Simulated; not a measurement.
# MnSe (Fm-3m): electron–phonon coupling and resistivity, part 3 of 6

How good a conductor is MnSe (Fm-3m) when only phonons scatter, and how much computing does the answer need?

DFT PBEsol, scalar-relativistic, plane waves, PAW.

So far. Step 3 (Relaxing cell and atoms): The largest force is now zero by symmetry and the largest stress component 0.044 GPa, small enough for phonons. Step 4 (Phonons by linear response: q 2×2×2, k 6×6×6): Among the solved wavevectors the lowest mode, translations apart, is 59.9 cm⁻¹, so these are real on this k mesh. The relaxed cell has a = 5.223 Å (conventional setting).

## (5) Resistivity: q 2×2×2, k 6×6×6, scattering 8×8×8

The cheapest meshes give a first estimate and the cost of a run.

Input file input.yaml:

```yaml
crystal:
  lattice:
    - [0.0, 2.6114030516, 2.6114030516]
    - [2.6114030516, 0.0, 2.6114030516]
    - [2.6114030516, 2.6114030516, 0.0]
  atoms:
    - { symbol: Mn, position: [0.0, 0.0, 0.0], spin: 4.27 }
    - { symbol: Se, position: [0.5, 0.5, 0.5] }
kpoints:
  mp_grid: { grid: [6, 6, 6] }
hamiltonian:
  xc: pbesol
scf:
  occupations: { method: gaussian, width: 0.15 }
output:
  eigenvalues: true
  populations: true
magnetization:
  spin_polarized: true
phonons:
  method: dfpt
  qmesh: [2, 2, 2]
  temperatures: { t_max: 1000, t_step: 50 }
  qpath:
    path:
      - [[0.0, 0.0, 0.0], [0.5, 0.0, 0.5], [0.625, 0.25, 0.625]]
      - [[0.375, 0.375, 0.75], [0.0, 0.0, 0.0], [0.5, 0.5, 0.5], [0.5, 0.25, 0.75], [0.5, 0.0, 0.5]]
    npoints: 10
  electrical_resistivity:
    mesh: [8, 8, 8]
    temperatures: [20.0, 50.0, 77.0, 100.0, 150.0, 200.0, 300.0, 400.0, 600.0, 800.0]
  electron_occupations: "off"
```

The run is started by

```
> dft run input.yaml --threads 4 --pin off --max-ram 10240MiB --backend cpu --events-out ev --progress --plain --runs-dir out
```

Numbers of over 12 decimals in the logs are rounded to 6 here.

What it wrote:

```text
[...]
Crystal: 2 atoms, lattice volume = 35.617 Å³
Basis set: ecut = 420 eV, 725 PW (Γ), exchange–correlation on 50×50×50 points (8 copies of the dense FFT grid, shifted against one another)
Bands: 22, of which v1, the nominal top of the filled ones, is band 16 counted from 1 (15 counted from 0)
Symmetry: 48 space group operations
[...]
k-points: 16 of 216
[...]
Starting moments: Σ|m| = 4.27 μB on 1 of 2 sites
[...]
SCF 1 converged in 11 iterations: F = -9293.459837 eV  dr2 = 2.02e-9
[...]
SCF iter   5: F=-9293.459837 eV  HF=-9293.459837 eV  |F-HF|=3.64e-12  |Δ(HF+E_count)|=  1.82e-12  Δρ=1.64e-8 (↑1.64e-8 ↓1.12e-8)  dr2=4.68e-14  dr2_m=5.14e-14  M=4.435 μB ∫|m|=4.438 μB  ethr=1.00e-12  ⟨swp⟩=3.0  Hψ=2528  notcnv=0
SCF 2 converged in 5 iterations: F = -9293.459837 eV  dr2 = 4.68e-14
[...]
SCF iter   2: F=-9293.459837 eV  HF=-9293.459837 eV  |F-HF|=1.82e-12  |Δ(HF+E_count)|=  2.64e-10  Δρ=3.05e-8 (↑3.05e-8 ↓3.01e-8)  dr2=3.07e-13  dr2_m=2.42e-13  M=4.435 μB ∫|m|=4.438 μB  ethr=1.00e-12  ⟨swp⟩=6.0  Hψ=2800  notcnv=0
SCF 3 converged in 2 iterations: F = -9293.459837 eV  dr2 = 3.07e-13
[...]
SCF iter   5: F=-9293.459837 eV  HF=-9293.459837 eV  |F-HF|=3.64e-12  |Δ(HF+E_count)|=  1.82e-12  Δρ=1.63e-8 (↑1.63e-8 ↓1.12e-8)  dr2=4.57e-14  dr2_m=5.07e-14  M=4.435 μB ∫|m|=4.438 μB  ethr=1.00e-12  ⟨swp⟩=1.0  Hψ=1537  notcnv=0
SCF 4 converged in 5 iterations: F = -9293.459837 eV  dr2 = 4.57e-14
[...]
SCF converged after 5 iterations
Magnetization: 4.4345 μB (17.7173 up, 13.2827 down)
Absolute magnetization: 4.4349 μB (∫|ρ↑−ρ↓|, with the PAW one-centre terms)
[...]
Per-site moments (μB) at R_I (Å): [(3.994352, 1.077203758785), (0.091876, 1.077203758785)]
Free energy (F): -9293.459837 eV
[...]
Internal energy: -9293.452830 eV  (E = F + TS)
E sigma→0 (E₀):  -9293.456333 eV
Entropy (-TS):   -0.007007 eV (-3.503 meV/atom)
Fermi energy:    12.970787 eV
[...]
--- Band table (eV; the first three rows and the last of 32) ---
  k-point 0 ↑: bands = [... 12 lower, 9.5965, 9.7018, 9.7018, 11.4630, 11.4630, 11.4630, 14.8915, 21.6308, ... 2 higher]
  k-point 1 ↑: bands = [... 12 lower, 9.0367, 9.7399, 9.7399, 10.5013, 12.2555, 12.2555, 16.4246, 20.0248, ... 2 higher]
  k-point 2 ↑: bands = [... 12 lower, 8.2831, 10.0115, 10.0115, 10.4337, 13.3696, 13.3696, 16.1657, 19.0405, ... 2 higher]
  k-point 15 ↓: bands = [... 12 lower, 8.8133, 13.1075, 13.8557, 14.1055, 14.2564, 14.3325, 17.3568, 20.2575, ... 2 higher]
[...]
ASR residual: 8.662e-6 → 0.000e0 eV/Å²; symmetrization residual: 3.823e-11 eV/Å²
  ASR residual per site (eV/Å²): 8.66e-6 4.59e-6
  Γ frequencies (cm⁻¹): 0.00 0.00 0.00 194.06 194.06 194.06
--- Phonons (arbitrary-q DFPT): 3 irreducible q on the 2×2×2 mesh ---
[...]
interpolated dispersion: 62 rows × 6 modes
[...]
--- Electrical resistivity: potentials and phonons of a 2×2×2 supercell ---
  scattering by harmonic phonons alone, with no dipole-dipole term; scattering by other electrons, impurities, surfaces and spin disorder is left out, and so is spin–orbit coupling
  the resistivity is that of a variational response, whose dependence on the energy is improved iteratively
  at the Fermi level of each mesh (of a tensor a third of its trace):
           mesh   spin    states/(eV spin)  plasma energy (eV)         λ      λ_tr    ħω_log (meV)
          8×8×8     up              0.4635              4.5571    0.4715    0.4926          13.033
          8×8×8   down              0.6594              3.1014    0.3892    0.4862          15.223
          4×4×4     up              0.3309              3.3910    0.3090    0.4122          13.145
          4×4×4   down              0.5443              2.5939    0.2772    0.3515          15.595
  resistivity on the deck's mesh, µΩ·cm:
     T (K)       trace/3  mesh converged            xx            yy            zz    lowest order   relaxation time
     20.00     4.1685e-2              no     4.1685e-2     4.1685e-2     4.1685e-2       6.6348e-2         4.9073e-2
     50.00      1.0071e0              no      1.0071e0      1.0071e0      1.0071e0        1.2611e0          1.0735e0
     77.00      2.7848e0              no      2.7848e0      2.7848e0      2.7848e0        3.1154e0          2.7674e0
    100.00      4.5205e0              no      4.5205e0      4.5205e0      4.5205e0        4.8218e0          4.3592e0
    150.00      8.2558e0              no      8.2558e0      8.2558e0      8.2558e0        8.4969e0          7.7709e0
    200.00      1.1820e1              no      1.1820e1      1.1820e1      1.1820e1        1.2065e1          1.1048e1
    300.00      1.8680e1              no      1.8680e1      1.8680e1      1.8680e1        1.9025e1          1.7393e1
    400.00      2.5393e1              no      2.5393e1      2.5393e1      2.5393e1        2.5897e1          2.3618e1
    600.00      3.8654e1              no      3.8654e1      3.8654e1      3.8654e1        3.9645e1          3.5919e1
    800.00      5.1878e1              no      5.1878e1      5.1878e1      5.1879e1        5.3578e1          4.8183e1
  mean free path at 20 K (of a tensor a third of its trace): 3049 nm by what each carries, 2533 by the Fermi surface alone
  Hall coefficient in a weak field at 20 K (a third of the trace): -4.879e-11 m³/C (how far it moves between the two finest meshes is not known); by each state's relaxation time: -6.734e-11 m³/C; by a constant relaxation time: 8.630e-11 m³/C
[...]
the resistivity times a path that all electrons share, by the Fermi surface of the deck's mesh alone (a third of the trace): 1.056e-15 Ω·m²
  not converged in the mesh (λ; λ_tr; the resistivity at 20 K by 28.28 %; the resistivity at 50 K by 20.57 %; the resistivity at 77 K by 23.81 %; the resistivity at 100 K by 25.31 %; the resistivity at 150 K by 26.53 %; the resistivity at 200 K by 27.45 %; the resistivity at 300 K by 29.31 %; the resistivity at 400 K by 30.65 %; the resistivity at 600 K by 32.22 %; the resistivity at 800 K by 31.45 %): between neighb [...]
  vibrations of 8 cells: unjudged by the run; compare a larger repeat
  the changes of the potential over all sites missed a rigid shift's by 0.00 % (the site terms' by 0.00 %)
  between the force constants' wavevectors the phonons are obtained by Fourier interpolation alone: phonons.electron_occupations is off
--- Löwdin populations: 2 sites ---
  site symbol       q [e]    m [muB]
     0     Mn     14.1236     4.2186
     1     Se     16.7089     0.1821
  spilling = 0.005400 (of n_electrons = 31.000000)
```

Run time: 30 s. Hardware: 4 threads of Arm Neoverse V2, shared host; peak memory 0.83 GiB; 1.8 min of CPU time.

Numbers from this step:

| Quantity | Value |
| --- | --- |
| resistivity at 300 K | 18.68 μΩ cm |
| resistivity times mean free path | 10.56, 10.56, 10.56 × 10⁻¹⁶ Ω m² (xx, yy, zz) |
| coupling λ by branch | 0.0875, 0.0945, 0.0916, 0.0598, 0.0466, 0.0432 (branches by rank of frequency) |
| coupling constant λ, spin up | 0.4715 |
| coupling constant λ, spin down | 0.3892 |
| log mean phonon energy ħω_log, spin up | 13.03 meV |
| log mean phonon energy ħω_log, spin down | 15.22 meV |
| density of states at the Fermi level, spin up | 0.4635 states/eV a spin and cell |
| density of states at the Fermi level, spin down | 0.6594 states/eV a spin and cell |
| transport coupling constant λ_tr, spin up | 0.4926, 0.4926, 0.4926 (xx, yy, zz) |
| transport coupling constant λ_tr, spin down | 0.4862, 0.4862, 0.4862 (xx, yy, zz) |
| Drude plasma energy, spin up | 4.557, 4.557, 4.557 eV (xx, yy, zz) |
| Drude plasma energy, spin down | 3.101, 3.101, 3.101 eV (xx, yy, zz) |

One curve a spin channel. Table of Eliashberg function α²F by phonon energy:

```
phonon energy (meV)   α²F up  α²F tr up  α²F down  α²F tr down
                  2   2.3e-4     1.0e-4    2.0e-4       3.5e-5
                  4  0.00631    0.00338   0.00613      0.00194
                  6   0.0283     0.0242    0.0244       0.0164
                  8    0.159      0.101    0.0648       0.0574
                 10    0.214      0.178     0.106        0.106
                 12    0.203      0.202     0.105        0.124
                 14    0.199      0.243     0.126        0.170
                 16    0.140      0.167     0.132        0.194
                 18   0.0361     0.0555    0.0439       0.0694
                 20    0.168      0.239     0.369        0.578
                 22    0.120      0.158     0.290        0.430
                 24    0.195      0.251     0.303        0.377
```

Resistivity, by row:

```
T (K)  ρ_xx (μΩ cm)     ρ_yy     ρ_zz  ρ by Ziman's lowest order, mean  ρ by relaxation times, mean  within 2 % of the coarser mesh
   20       0.04169  0.04169  0.04168                          0.06635                      0.04907                              no
   50         1.007    1.007    1.007                            1.261                        1.074                              no
   77         2.785    2.785    2.785                            3.115                        2.767                              no
  100         4.521    4.521    4.521                            4.822                        4.359                              no
  150         8.256    8.256    8.256                            8.497                        7.771                              no
  200         11.82    11.82    11.82                            12.06                        11.05                              no
  300         18.68    18.68    18.68                            19.02                        17.39                              no
  400         25.39    25.39    25.39                             25.9                        23.62                              no
  600         38.65    38.65    38.65                            39.65                        35.92                              no
  800         51.88    51.88    51.88                            53.58                        48.18                              no
```

By its own test the run is not converged in the mesh. λ = 0.423 and 18.7 μΩ cm at 300 K. The run's own test puts 29 % between its two finest meshes on the component of the resistivity at 300 K that moves most, so it is not converged. By the run's own test λ of one spin channel moves by 34 % between its two finest scattering meshes.

## (6) Coupling and resistivity: q 2×2×2, k 8×8×8, scattering 12×12×12

The next rung changes the k mesh of the density and its response; the scattering mesh, which samples the Fermi surface.

Changes to input.yaml since step 5:

```diff
@@ -9,3 +9,3 @@
 kpoints:
-  mp_grid: { grid: [6, 6, 6] }
+  mp_grid: { grid: [8, 8, 8] }
 hamiltonian:
@@ -29,4 +29,3 @@
   electrical_resistivity:
-    mesh: [8, 8, 8]
+    mesh: [12, 12, 12]
     temperatures: [20.0, 50.0, 77.0, 100.0, 150.0, 200.0, 300.0, 400.0, 600.0, 800.0]
-  electron_occupations: "off"
```

What it wrote:

```text
[...]
Crystal: 2 atoms, lattice volume = 35.617 Å³
Basis set: ecut = 420 eV, 725 PW (Γ), exchange–correlation on 50×50×50 points (8 copies of the dense FFT grid, shifted against one another)
Bands: 22, of which v1, the nominal top of the filled ones, is band 16 counted from 1 (15 counted from 0)
Symmetry: 48 space group operations
[...]
k-points: 29 of 512
[...]
Starting moments: Σ|m| = 4.27 μB on 1 of 2 sites
[...]
SCF 1 converged in 11 iterations: F = -9293.428015 eV  dr2 = 2.34e-10
[...]
SCF iter   4: F=-9293.428015 eV  HF=-9293.428015 eV  |F-HF|=7.28e-12  |Δ(HF+E_count)|=  9.09e-12  Δρ=1.50e-7 (↑4.42e-8 ↓1.50e-7)  dr2=8.22e-12  dr2_m=2.41e-12  M=4.400 μB ∫|m|=4.404 μB  ethr=1.00e-12  ⟨swp⟩=3.2  Hψ=4642  notcnv=0
SCF 2 converged in 4 iterations: F = -9293.428015 eV  dr2 = 8.22e-12
[...]
SCF iter   2: F=-9293.428015 eV  HF=-9293.428015 eV  |F-HF|=1.82e-12  |Δ(HF+E_count)|=  3.67e-10  Δρ=1.18e-7 (↑6.79e-8 ↓1.18e-7)  dr2=4.14e-12  dr2_m=2.44e-12  M=4.400 μB ∫|m|=4.404 μB  ethr=1.00e-12  ⟨swp⟩=6.1  Hψ=5110  notcnv=0
SCF 3 converged in 2 iterations: F = -9293.428015 eV  dr2 = 4.14e-12
[...]
SCF iter   4: F=-9293.428015 eV  HF=-9293.428015 eV  |F-HF|=7.28e-12  |Δ(HF+E_count)|=  9.09e-12  Δρ=1.50e-7 (↑4.45e-8 ↓1.50e-7)  dr2=8.18e-12  dr2_m=2.43e-12  M=4.400 μB ∫|m|=4.404 μB  ethr=1.00e-12  ⟨swp⟩=1.4  Hψ=2920  notcnv=0
SCF 4 converged in 4 iterations: F = -9293.428015 eV  dr2 = 8.18e-12
[...]
SCF converged after 4 iterations
Magnetization: 4.4002 μB (17.7001 up, 13.2999 down)
Absolute magnetization: 4.4010 μB (∫|ρ↑−ρ↓|, with the PAW one-centre terms)
[...]
Per-site moments (μB) at R_I (Å): [(3.967378, 1.077203758785), (0.092255, 1.077203758785)]
Free energy (F): -9293.428015 eV
[...]
Internal energy: -9293.410745 eV  (E = F + TS)
E sigma→0 (E₀):  -9293.419380 eV
Entropy (-TS):   -0.017270 eV (-8.635 meV/atom)
Fermi energy:    12.980001 eV
[...]
--- Band table (eV; the first three rows and the last of 58) ---
  k-point 0 ↑: bands = [... 12 lower, 9.6043, 9.7071, 9.7071, 11.4636, 11.4636, 11.4636, 14.8969, 21.6359, ... 2 higher]
  k-point 1 ↑: bands = [... 12 lower, 9.2635, 9.6950, 9.6950, 10.6952, 11.9726, 11.9726, 15.9946, 20.3004, ... 2 higher]
  k-point 2 ↑: bands = [... 12 lower, 8.6193, 9.8796, 9.8796, 10.4007, 12.8428, 12.8428, 16.6281, 20.0091, ... 2 higher]
  k-point 28 ↓: bands = [... 12 lower, 8.5724, 13.7452, 13.7452, 13.8912, 14.2357, 14.2893, 19.0450, 20.4631, ... 2 higher]
[...]
ASR residual: 5.502e-5 → 0.000e0 eV/Å²; symmetrization residual: 3.027e-8 eV/Å²
  ASR residual per site (eV/Å²): 5.50e-5 2.47e-5
  Γ frequencies (cm⁻¹): 0.00 0.00 0.00 193.01 193.01 193.01
--- Phonons (arbitrary-q DFPT): 3 irreducible q on the 2×2×2 mesh ---
[...]
interpolated dispersion: 62 rows × 6 modes
[...]
--- Electrical resistivity: potentials and phonons of a 2×2×2 supercell ---
[...]
at the Fermi level of each mesh (of a tensor a third of its trace):
[...]
12×12×12     up              0.4377              4.4985    0.5360    0.5427          11.307
       12×12×12   down              0.7346              3.1566    0.4872    0.6016          13.236
          6×6×6     up              0.4080              4.0255    0.4844    0.4977          11.333
          6×6×6   down              0.6194              2.9456    0.4110    0.5271          14.061
          3×3×3     up              0.4649              4.5164    0.6736    0.8668          11.242
          3×3×3   down             46.4439              2.4307    0.2643   16.9376          14.125
  resistivity on the deck's mesh, µΩ·cm:
[...]
20.00     8.3483e-2              no     8.3483e-2     8.3483e-2     8.3483e-2       1.2702e-1         9.8249e-2
     50.00      1.4249e0              no      1.4249e0      1.4249e0      1.4249e0        1.6986e0          1.5272e0
     77.00      3.5410e0              no      3.5410e0      3.5410e0      3.5410e0        3.8671e0          3.5640e0
    100.00      5.5125e0              no      5.5124e0      5.5124e0      5.5125e0        5.8080e0          5.4044e0
    150.00      9.6918e0              no      9.6918e0      9.6918e0      9.6918e0        9.9405e0          9.2979e0
    200.00      1.3668e1              no      1.3668e1      1.3668e1      1.3668e1        1.3930e1          1.3023e1
    300.00      2.1324e1              no      2.1324e1      2.1324e1      2.1324e1        2.1686e1          2.0231e1
    400.00      2.8815e1              no      2.8815e1      2.8815e1      2.8815e1        2.9322e1          2.7300e1
    600.00      4.3613e1              no      4.3613e1      4.3613e1      4.3613e1        4.4540e1          4.1283e1
    800.00      5.8318e1              no      5.8318e1      5.8318e1      5.8318e1        5.9877e1          5.5183e1
[...]
vibrations of 8 cells: unjudged by the run; compare a larger repeat
[...]
--- Löwdin populations: 2 sites ---
  site symbol       q [e]    m [muB]
     0     Mn     14.1286     4.1907
     1     Se     16.7045     0.1782
  spilling = 0.005384 (of n_electrons = 31.000000)
```

Wall time 60 s (4 threads); peak memory 0.94 GiB.

This step gave:

```
magnetization                                     : 4.400 μB
absolute magnetization                            : 4.401 μB
site moments                                      : 3.967, 0.09225 μB
zero point energy                                 : 0.05064 eV/cell
highest frequency, solved or plainly interpolated : 207.7 cm⁻¹
Debye temperature (second moment)                 : 271 K
resistivity at 300 K                              : 21.32 μΩ cm
resistivity times mean free path                  : 10.46, 10.46, 10.46 × 10⁻¹⁶ Ω m² (xx, yy, zz)
coupling λ by branch                              : 0.113, 0.121, 0.114, 0.0664, 0.0492, 0.0415 (branches by rank of frequency)
coupling constant λ, spin up                      : 0.536
coupling constant λ, spin down                    : 0.4872
log mean phonon energy ħω_log, spin up            : 11.31 meV
log mean phonon energy ħω_log, spin down          : 13.24 meV
density of states at the Fermi level, spin up     : 0.4377 states/eV a spin and cell
density of states at the Fermi level, spin down   : 0.7346 states/eV a spin and cell
transport coupling constant λ_tr, spin up         : 0.5427, 0.5427, 0.5427 (xx, yy, zz)
```

Phonon-limited, linearised Boltzmann equation on a 12x12x12 mesh. Table of resistivity, along x by temperature:

```
temperature (K)  resistivity, along x (μΩ cm)
             20                        0.0835
             50                          1.43
             77                          3.54
            100                          5.51
            150                          9.69
            200                          13.7
            300                          21.3
            400                          28.8
            600                          43.6
            800                          58.3
```

By its own test the run is not converged in the mesh. λ = 0.505 and 21.3 μΩ cm at 300 K, against 0.423 and 18.7 in the run with q 2×2×2, k 6×6×6, scattering 8×8×8 (+19.4 % and +14.1 %). The run's own test puts 12 % between its two finest meshes on the component of the resistivity at 300 K that moves most. By the run's own test λ of one spin channel moves by 16 % between its two finest scattering meshes.

[end of part 3 of 6]

[Logs are printed without paths, hosts, clocks, repeated set-up lines and the standing remarks that a program may print on its own settings, such as how far it seeks lower states.]

[Hosts, paths, dates, database ids (printed as entryN), source tags and the programs' standing remarks are cut or masked in the printed files.]
